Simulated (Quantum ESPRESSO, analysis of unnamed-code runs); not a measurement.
## C (Fd-3m):VN3H (0), modes by finite differences (Quantum ESPRESSO)

The cell holds 64 atoms: 60 C, 3 N and 1 H. Its edges and angles: a = 7.064 Å, b = 7.064 Å, c = 7.064 Å, α = 90.0°, β = 90.0°, γ = 90.0°. It derives from C. Nearest the centre at fractional (0.500, 0.500, 0.500): H64 at 0.53 Å, C60 at 1.61 Å, N38 at 1.67 Å, N23 at 1.68 Å, N16 at 1.68 Å, C34 at 2.49 Å, C44 at 2.49 Å, C51 at 2.49 Å.

* method: Quantum ESPRESSO plane-wave DFT, LDA, GBRV 1.5 LDA potentials; relaxation of all atoms of a defect supercell at fixed charge in a uniform background (and 2 further levels or steps)
* program: Quantum ESPRESSO 7.5 and analysis of the unnamed code runs 0.2.0
* settings of one run: cutoff 612.256 eV, 136 bands, valence N: 5.0, C: 4.0, H: 1.0 e, potential kinds N: us, C: us, H: us, LDA form PZ81
* cost: 31 runs, 5 min in all on 4 MPI ranks of Arm Neoverse V1, shared host (the runs of this entry)
* notes: Limits: harmonic modes at zero temperature, one cell at the zone centre, and LDA’s own bond lengths, which move frequencies by a few per cent; hydrogen in a bridge or a short hydrogen bond is strongly anharmonic, and modes on the outer displaced atoms depend on the cut.
* atoms displaced: 5
* highest modes: 3158, 1314 (2 modes), 998 (2 modes), 982 cm⁻¹
* highest mode lies on: H64, share 0.93

The highest mode lies at 3158 cm⁻¹, with a share of 0.93 on H64. In the relaxed cell the nearest neighbours of H64 are C60 at 1.09 Å, N16 at 1.92 Å and N38 at 1.92 Å.

[Hosts, paths, dates, database ids (printed as entryN), source tags and the programs' standing remarks are cut or masked in the printed files.]
